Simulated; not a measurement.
# Charge state −1 of In_Si in SiC (F-43m), part 2 of 2

Wanted: the geometry of In_Si at charge −1 in SiC (F-43m), and the states that it brings. We take a cell of 54 host atoms with 1 Si taken out and 1 In put in.

Plane-wave PAW DFT, r2SCAN, HSE06 and PBE0; relaxation and single points of a defect supercell at fixed charge in a uniform background.

So far: Set-up; Geometry, r2SCAN.

In doubt: a hybrid run on one k-point (step 3), which bears on gaps, levels and energies.

**3. Relaxing the atoms, HSE06**

Level of this step: plane-wave PAW DFT, HSE06; relaxation of all atoms of a supercell at fixed charge in a uniform background; PAW set soft_1.

A change of functional changes the forces, most of all where a carrier localises, so the structure is relaxed again under HSE06.

The sampling is now one point at (¼, ¼, ¼).

qm1.hrelax/input.yaml

```yaml
crystal:
  checkpoint: "../qm1.relax.run"
  host: checkpoint
total_charge: -1
basis:
  ecutwfc: 420
  xc_grid: 2
hamiltonian:
  xc: hse06
  pseudopotentials: { kind: paw, paw: { folder: soft_1 } }
kpoints:
  mp_grid: { grid: [1, 1, 1], shift: [0.25, 0.25, 0.25] }
scf:
  occupations: { method: fixed }
  max_iter: 100
output:
  forces: true
  charged_corrections:
    epsilon: 7.06
    static_epsilon: 10.43
    defect_position: [0.333333, 0.666667, 0.666667]
relax:
  f_tol: 0.03
  max_steps: 40
  escape_saddle: false
checkpoint:
  write: "../qm1.hrelax.run"
  compress: false
  write_wavefunctions: true
  write_every: 100000
```

Command:

```bash
$ dft run input.yaml --threads 4 --pin off --max-ram 18841MiB --backend cpu --events-out ev --progress --plain --runs-dir out
```

Numbers of over 12 decimals in the logs are rounded to 6 here.

The log of the run:

```text
[...]
Warning: kpoints.mp_grid.shift: disabling space-group detection — at a shift other than 0 and half a step a hybrid functional's run that is held to the crystal's symmetry can end above its lowest state, and by default nothing tells of it, so the full k-mesh [...]
crystal.checkpoint: the structure is that of <dir>, a `relax` run, at its step 5: its result, under r2scan at a charge of -1 e; 54 atoms read, 0 with a starting moment; this deck's functional is hse06; no density is read with it (checkpoint.read); [...]
exact exchange: scf.exx.singularity resolves to wigner_seitz, which cuts the screened interaction at the faces of the exchange supercell's Wigner-Seitz cell, so that each pair interacts once, at the shortest of its separations (the periodic images that this [...]
[...]
davidson cushion auto → on  (no smearing: the cushion is to keep the highest requested band from converging to the state above it; pin scf.eigensolver.cushion to override)
Crystal: 54 atoms, lattice volume = 558.142 Å³
Basis set: ecut = 420 eV, 10969 PW (Γ), exchange–correlation on 128×128×128 points (8 copies of the dense FFT grid, shifted against one another)
Bands: 167, of which v1, the nominal top of the filled ones, is band 113 counted from 1 (112 counted from 0)
Symmetry: 1 space group operations
k-points: 1
[...]
SCF iter   1: F=—  HF=-28937.003471 eV  |F-HF|=—  |Δ(HF+E_count)|=         —  Δρ=1.42e-1  dr2=1.38e2  ethr=1.00e-1  ⟨swp⟩=5.0  Hψ=659  notcnv=0
[...]
SCF iter  12: F=-28893.978237 eV  HF=-28893.978237 eV  |F-HF|=5.00e-9  |Δ(HF+E_count)|=   1.14e-7  Δρ=1.97e-6  dr2=2.22e-8  ethr=1.75e-10  ⟨swp⟩=4.0  Hψ=461  notcnv=0
SCF 1 converged in 12 iterations: F = -28893.978237 eV  dr2 = 2.22e-8
[...]
Exchange kernel: α = 0.2500, screened, ω = 0.2079 Å⁻¹, Wigner–Seitz truncation, v(0) = 810.4318 eV·Å³, q-mesh 1×1×1, nearest image of the exchange supercell L = 9.24 Å, pair-density grid 36×36×36, without the augmentation charges, whose exchange is taken in [...]
Frozen-core exchange: fock
[...]
SCF iter   7: F=-28915.217866 eV  HF=-28915.217869 eV  |F-HF|=2.43e-6  |Δ(HF+E_count)|=   1.89e-5  Δρ=2.15e-5  dr2=6.22e-6  ethr=2.51e-8  ⟨swp⟩=3.0  Hψ=415  notcnv=0
SCF 2 stopped early in 7 iterations: F = -28915.217866 eV  dr2 = 6.22e-6
  Residual-converged pass: ⟨swp⟩=4.0  Hψ=499  notcnv=0  max |occ|·‖R‖ = 4.4e-6 eV (tolerance 6.7e-6 eV)  dr2=6.24e-6  dr2_onsite=1.55e-7  max |Δocc| = 0.0e0
hybrid outer 1: dexx = +7.246e-2 eV, tail = 3.74e-5 eV
SCF iter   1: F=—  HF=-28915.217392 eV  |F-HF|=—  |Δ(HF+E_count)|=         —  Δρ=1.78e-5  dr2=4.15e-6  ethr=8.27e-8  ⟨swp⟩=4.0  Hψ=394  notcnv=0
[...]
SCF iter   4: F=-28915.217392 eV  HF=-28915.217392 eV  |F-HF|=2.74e-9  |Δ(HF+E_count)|=   2.95e-8  Δρ=9.80e-7  dr2=5.70e-9  ethr=4.94e-11  ⟨swp⟩=4.0  Hψ=460  notcnv=0
SCF 3 converged in 4 iterations: F = -28915.217392 eV  dr2 = 5.70e-9
[...]
hybrid outer 2: dexx = +4.588e-7 eV, tail = 1.40e-8 eV, Δε = 1.84e-3 eV (about 4.90e-5 eV left of the loop's levels), ΔF = 3.08e-3 eV/Å (tail 2.44e-4)
relax step   1: F+E_penalty+E_count = -28915.21739223 eV  Δ(F+E_penalty+E_count) = +0.000e0 eV  max|allowed force component| = 1.903e-1 eV/Å  Δτ_max = 0.0000 Å  (23 SCF iters, accepted)
[...]
relax step   2: F+E_penalty+E_count = -28915.22580164 eV  Δ(F+E_penalty+E_count) = -8.409e-3 eV  max|allowed force component| = 6.045e-2 eV/Å  Δτ_max = 0.0180 Å  (10 SCF iters, dr2 threshold 2.26e-6 eV, accepted)
[...]
relax step   3: F+E_penalty+E_count = -28915.22882610 eV  Δ(F+E_penalty+E_count) = -3.024e-3 eV  max|allowed force component| = 1.310e-2 eV/Å  Δτ_max = 0.0038 Å  (9 SCF iters, accepted)
hybrid SCF converged: 2 outer / 9 inner (+0 warm-up), last move |dexx| = 9.97e-8 eV, tail = 8.65e-8 eV
Stability not checked: this state was not tested for a lower state beside it, because the functional holds exact exchange (a hybrid, or Hartree-Fock), whose exchange loop this test does not read (fock_operator; see scf.lower_state_search)
Free energy (F): -28915.228826 eV
[...]
Internal energy: -28915.228826 eV  (E = F + TS)
E sigma→0 (E₀):  -28915.228826 eV
Fermi energy:    9.500194 eV
[...]
--- Forces (eV/Å), atoms counted from 1 ---
  atom   1  Si    -0.00684950    -0.00722563    -0.00743543
  atom   2  C      0.00837441     0.00438747     0.00409936
  [... 15 atoms left out ...]
  atom  18  C      0.00965554     0.00712439     0.00731798
  [... 6 atoms left out ...]
  atom  25  Si    -0.00126469    -0.00434262    -0.00699001
  [... 3 atoms left out ...]
  atom  29  Si    -0.00638544    -0.00241433    -0.00633227
  atom  30  C      0.00743954     0.00943314     0.00733707
  [... 2 atoms left out ...]
  atom  33  Si    -0.00633379    -0.00646263    -0.00230267
  atom  34  C      0.00710677     0.00738820     0.00919263
  atom  35  In    -0.00296373    -0.00294375    -0.00288935
  atom  36  C     -0.01301495    -0.01294720    -0.01310388
  [... 10 atoms left out ...]
  atom  47  Si    -0.00691740    -0.00462456    -0.00098977
  [... 3 atoms left out ...]
  atom  51  Si    -0.00690773    -0.00104599    -0.00420505
  [... 3 atoms left out ...]
  max |Σ_I F_I| component: 2.57e-4 eV/Å
--- Charged-cell corrections in eV (Makov–Payne, q = -1.000 e, ε = 10.430) ---
[...]
E_corr1          = +0.242156  (monopole, q²α_M/2εL)
[...]
--- Band table (eV) ---
[...]
guard bands above this table: 16 of the run's 167 bands. The solve was not asked for them (output.publish_guard_bands: true or output.eigenvalues: true publishes all)
--- Relaxed structure (3 steps of the walk, 3 accepted, 0 SCFs on fresh bases) ---
  F+E_penalty+E_count = -28915.22882610 eV   max|allowed force component| = 1.310e-2 eV/Å
  atoms:
    - { symbol: Si, position: [-0.000418, 0.000595, 6.567671506427355e-5] }
    - { symbol: C, position: [0.082910, 0.084470, 0.083941] }
    [... 15 atoms left out ...]
    - { symbol: C, position: [0.054799, 0.760058, 0.759532] }
    [... 6 atoms left out ...]
    - { symbol: Si, position: [0.334323, 0.330734, 0.000323] }
    [... 3 atoms left out ...]
    - { symbol: Si, position: [0.334129, 0.331065, 0.668575] }
    - { symbol: C, position: [0.425087, 0.389769, 0.759532] }
    [... 2 atoms left out ...]
    - { symbol: Si, position: [0.334130, 0.669101, 0.330539] }
    - { symbol: C, position: [0.425085, 0.760060, 0.389245] }
    - { symbol: In, position: [0.333320, 0.668290, 0.667766] }
    - { symbol: C, position: [0.426476, 0.761450, 0.760921] }
    [... 10 atoms left out ...]
    - { symbol: Si, position: [0.665878, 0.330731, 0.668771] }
    [... 3 atoms left out ...]
    - { symbol: Si, position: [0.665875, 0.669296, 0.330207] }
    [... 3 atoms left out ...]
```

Elapsed: 2.6 min, on 4 threads of Arm Neoverse V2, shared host; peak memory 1.3 GiB; 9.2 min of CPU time.

The steps of the relaxation:

```tsv
step	energy less that of the first step (eV)	largest force component (eV/Å)
1	0.0000	0.1903
2	-0.0084	0.0604
3	-0.0114	0.0131
```

The atoms that moved most (Å):

```tsv
atom	dx	dy	dz	length
C36	0.013	0.012	0.013	0.022
In35	0.007	0.008	0.007	0.013
C18	-0.005	-0.001	-0.001	0.005
C34	-0.001	-0.001	-0.005	0.005
C30	-0.001	-0.005	-0.001	0.005
```

The largest force component ends at 0.0131 eV/Å, within the tolerance of 0.03 eV/Å. The energy fell by 0.01 eV.

Neighbours of In35 at the end:

```tsv
atom	distance (Å)
C18	2.102
C30	2.102
C34	2.102
C36	2.109
Si53	3.087
Si31	3.087
Si23	3.087
Si25	3.097
Si51	3.097
Si13	3.097
Si47	3.097
Si21	3.097
Si5	3.097
Si29	3.109
Si17	3.109
Si33	3.109
```

**4. Levels and charges at this geometry**

Defect states can disperse in a cell of this size, so the energy is taken again at a 2×2×2 shifted mesh, on the relaxed structure. This run also reports how far each state near the gap is spread.

The sampling is now a 2×2×2 shifted mesh.

qm1.hyb/input.yaml

```yaml
crystal:
  checkpoint: "../qm1.hrelax.run"
  host: checkpoint
total_charge: -1
basis:
  ecutwfc: 420
  xc_grid: 2
hamiltonian:
  xc: hse06
  pseudopotentials: { kind: paw, paw: { folder: soft_1 } }
kpoints:
  mp_grid: { grid: [2, 2, 2], shift: [0.5, 0.5, 0.5] }
scf:
  occupations: { method: fermi_dirac, width: 0.01 }
  max_iter: 100
output:
  forces: true
  charged_corrections:
    epsilon: 7.06
    static_epsilon: 10.43
    defect_position: [0.333333, 0.666667, 0.666667]
  eigenvalues: true
  eigenstates: { localisation: true }
  populations: true
checkpoint:
  read: "../qm1.hrelax.run"
  write: "../qm1.hyb.run"
  compress: false
  write_wavefunctions: false
  write_every: 100000
```

The log of the run:

```text
[...]
Warning: the atoms were moved onto the symmetric positions of the space group found under crystal.symmetry.tolerance 1.0e-5 (fractional; [...]
Warning: checkpoint.read: the run can stay near the saved state's solution: 30 site(s) moved relative to the saved geometry (max |Δs| = 2.419e-6 fractional); [...]
[...]
Crystal: 54 atoms, lattice volume = 558.142 Å³
Basis set: ecut = 420 eV, 10969 PW (Γ), exchange–correlation on 128×128×128 points (8 copies of the dense FFT grid, shifted against one another)
Bands: 167, of which v1, the nominal top of the filled ones, is band 113 counted from 1 (112 counted from 0)
Symmetry: 6 space group operations
[...]
k-points: 2 of 8 (time reversal used)
[...]
SCF iter   5: F=-28900.384761 eV  HF=-28900.384782 eV  |F-HF|=2.10e-5  |Δ(HF+E_count)|=   2.51e-4  Δρ=7.01e-5  dr2=2.98e-5  ethr=4.00e-7  ⟨swp⟩=3.0  Hψ=654  notcnv=0
SCF 1 stopped early in 5 iterations: F = -28900.384761 eV  dr2 = 2.98e-5
[...]
atom  47  Si     0.06776820     0.03651556     0.08711597
  [... 3 atoms left out ...]
  atom  51  Si     0.06776820     0.08711597     0.03651556
  [... 3 atoms left out ...]
  max |Σ_I F_I| component: 1.24e-4 eV/Å
--- Charged-cell corrections in eV (Makov–Payne, q = -1.000 e, ε = 7.060 of the electrons, 10.430 with the ions) ---
[...]
E_corr1          = +0.357746  (monopole, q²α_M/2εL)
  F Makov-Payne    = n/a  (the rows are of the electrons' constant alone; dft place-levels tells what screens the charge)
[...]
--- Band table (eV) ---
[...]
--- Löwdin populations: 54 sites ---
  site symbol       q [e]
     0     Si      2.9805
     1      C      4.9628
  [... 15 atoms left out ...]
    17      C      5.0202
  [... 6 atoms left out ...]
    24     Si      2.9595
  [... 3 atoms left out ...]
    28     Si      2.9574
    29      C      5.0202
  [... 2 atoms left out ...]
    32     Si      2.9574
    33      C      5.0202
    34     In     12.2947
    35      C      5.0208
  [... 10 atoms left out ...]
    46     Si      2.9595
  [... 3 atoms left out ...]
    50     Si      2.9595
  [... 3 atoms left out ...]
  spilling = 0.009695 (of n_electrons = 226.000000)
[key lines of the parts left out:]
Free energy (F): -28921.183002 eV
Fermi energy:    10.707776 eV
```

The job ended after 2.5 min (4 threads; peak memory 4.1 GiB).

In the SCF lines HF is the Harris–Foulkes energy and dr2 the Hartree energy of the density residual, in eV; the loop may stop once dr2 is under the threshold and the program's other checks hold. Hψ counts applications of the Hamiltonian.

Under HSE06 at a 2×2×2 shifted mesh the largest force component on this structure is 0.24 eV/Å, so it isn't at rest in these settings.

States next to the filling edge at the first k-point, on the run's own zero (eigenstates.tsv). The participation number counts the atoms that a state is spread over, of 54; bands count from 0.

```tsv
spin	band	energy (eV)	occupation	participation	largest share on	share
both	107	8.344	2.00	34.5	C12	0.06
both	108	8.746	2.00	32.7	C10	0.06
both	109	8.746	2.00	32.7	C10	0.06
both	110	8.960	2.00	9.0	C36	0.28
both	111	9.490	2.00	10.4	C34	0.23
both	112	9.490	2.00	10.4	C18	0.22
both	113	12.548	0.00	48.7	Si37	0.03
both	114	12.563	0.00	48.7	Si3	0.03
both	115	12.563	0.00	48.7	Si45	0.03
both	116	13.345	0.00	46.9	Si19	0.03
both	117	13.345	0.00	46.9	Si23	0.03
```

Under HSE06 at the first k-point of a 2×2×2 shifted mesh, the highest filled state is spread over 10 of 54 atoms, and the lowest empty one, 3.06 eV above it, is spread over 49 of 54 atoms.

Valence electrons by atom (Löwdin), nearest atoms first, with the excess over far atoms of the same element, which can also hold differences between inequivalent host sites (the log counts sites from 0):

```tsv
atom	distance from the centre (Å)	electrons	excess
In35	0.02	12.295	-
C30	2.09	5.020	0.051
C34	2.09	5.020	0.051
C18	2.10	5.020	0.051
C36	2.13	5.021	0.051
Si47	3.09	2.959	-0.018
Si29	3.09	2.957	-0.020
Si51	3.09	2.959	-0.018
```

**5. Single point on the relaxed structure, PBE0**

PBE0 on the same structure is run to see how far the result rests on the functional.

qm1.hyb2/input.yaml, as its differences from qm1.hyb/input.yaml of step 4:

```diff
@@ -8,3 +8,3 @@
 hamiltonian:
-  xc: hse06
+  xc: pbe0
   pseudopotentials: { kind: paw, paw: { folder: soft_1 } }
@@ -22,7 +22,5 @@
   eigenvalues: true
-  eigenstates: { localisation: true }
-  populations: true
 checkpoint:
   read: "../qm1.hrelax.run"
-  write: "../qm1.hyb.run"
+  write: "../qm1.hyb2.run"
   compress: false
```

The log of the run:

```text
[...]
Warning: checkpoint.read: hamiltonian.xc differs: saved hse06, current pbe0; the SCF iterates under this deck's functional from the saved state
[...]
Crystal: 54 atoms, lattice volume = 558.142 Å³
Basis set: ecut = 420 eV, 10969 PW (Γ), exchange–correlation on 128×128×128 points (8 copies of the dense FFT grid, shifted against one another)
Bands: 167, of which v1, the nominal top of the filled ones, is band 113 counted from 1 (112 counted from 0)
Symmetry: 6 space group operations
[...]
k-points: 2 of 8 (time reversal used)
[...]
SCF iter   5: F=-28900.391240 eV  HF=-28900.391261 eV  |F-HF|=2.13e-5  |Δ(HF+E_count)|=   2.52e-4  Δρ=7.05e-5  dr2=3.01e-5  ethr=4.02e-7  ⟨swp⟩=3.0  Hψ=655  notcnv=0
SCF 1 stopped early in 5 iterations: F = -28900.391240 eV  dr2 = 3.01e-5
[...]
Frozen-core exchange: fock
[...]
E sigma→0 (E₀):  -28926.589102 eV
Fermi energy:    10.695044 eV
[...]
--- Forces (eV/Å), atoms counted from 1 ---
  atom   1  Si     0.04944231     0.05647368     0.05647368
  atom   2  C     -0.05752842    -0.05743875    -0.05743875
  [... 15 atoms left out ...]
  atom  18  C      0.01677895     0.07243580     0.07243580
  [... 6 atoms left out ...]
  atom  25  Si     0.08322732     0.03628645     0.06813737
  [... 3 atoms left out ...]
  atom  29  Si     0.02166680     0.02172121     0.02166680
  atom  30  C      0.07243580     0.01677895     0.07243580
  [... 2 atoms left out ...]
  atom  33  Si     0.02166680     0.02166680     0.02172121
  atom  34  C      0.07243580     0.07243580     0.01677895
  atom  35  In    -0.00349962    -0.00349962    -0.00349962
  atom  36  C     -0.24326676    -0.24326676    -0.24326676
  [... 10 atoms left out ...]
  atom  47  Si     0.06813737     0.03628645     0.08322732
  [... 3 atoms left out ...]
  atom  51  Si     0.06813737     0.08322732     0.03628645
  [... 3 atoms left out ...]
  max |Σ_I F_I| component: 4.05e-5 eV/Å
[...]
E_corr1          = +0.357746  (monopole, q²α_M/2εL)
[...]
--- Band table (eV) ---
[...]
[key lines of the parts left out:]
Free energy (F): -28926.589102 eV
```

Elapsed: 2.5 min, on 4 threads; peak memory 4.1 GiB.

Under PBE0 at a 2×2×2 shifted mesh the largest force component on this structure is 0.24 eV/Å, so it isn't at rest in these settings. Filled and empty levels lie 3.16 eV apart.

**6. What came out**

```yaml
charge: −1
total_moment: none, the run has no spin polarisation
energy_gained_in_the_first_finished_relaxation_of_this_state_as_set_up: 4.84 eV, from the randomly displaced start
largest_displacement_from_the_ideal_sites_hse06: 0.24 Å, counted against the far atoms
neighbours_of_in35_hse06: C 2.10, C 2.10, C 2.10, C 2.11, Si 3.09, Si 3.09, Si 3.09, Si 3.10, Si 3.10, Si 3.10, Si 3.10, Si 3.10, Si 3.10, Si 3.11 Å
move_of_in35_off_its_site: 0.01 Å
highest_filled_state_at_the_first_k_point: spread over 10 of 54 atoms
lowest_empty_state_at_the_first_k_point: 3.06 eV above it, spread over 49 of 54 atoms
```

What this shows: At charge −1 the cell relaxes by 4.84 eV from its start (a figure that depends in part on that start) in its first finished relaxation; after the last one (HSE06) atoms stand up to 0.24 Å from the ideal sites; at the first k-point the highest filled state is spread over 10 of 54 atoms and the lowest empty one lies 3.06 eV above it. The energy fell by 4.838 eV from the randomly displaced start; against the sites as typed, C36 ends farthest off, by 0.21 Å, once the mean shift is taken out. Under HSE06, first to last step the energy falls by 0.011 eV; the largest move, 0.022 Å, is that of C36. Under HSE06 at a 2×2×2 shifted mesh the largest force component on this structure is 0.24 eV/Å, so it isn't at rest in these settings. What this leaves open: spin–orbit coupling, which can matter with heavy atoms, is left out; the structures are those of HSE06; force components of up to 0.24 eV/Å remain in a run at the final settings.

[Logs are printed without paths, hosts, clocks, repeated set-up lines and the standing remarks that a program may print on its own settings, such as how far it seeks lower states.]

[Hosts, paths, dates, database ids (printed as entryN), source tags and the programs' standing remarks are cut or masked in the printed files.]

[A defect's name tells the site on which it was built; relaxed atoms can leave that site.]

[For some hosts the program warned that the k-mesh of the response run may be too coarse for force constants and the static dielectric constant; such warnings are not shown here.]
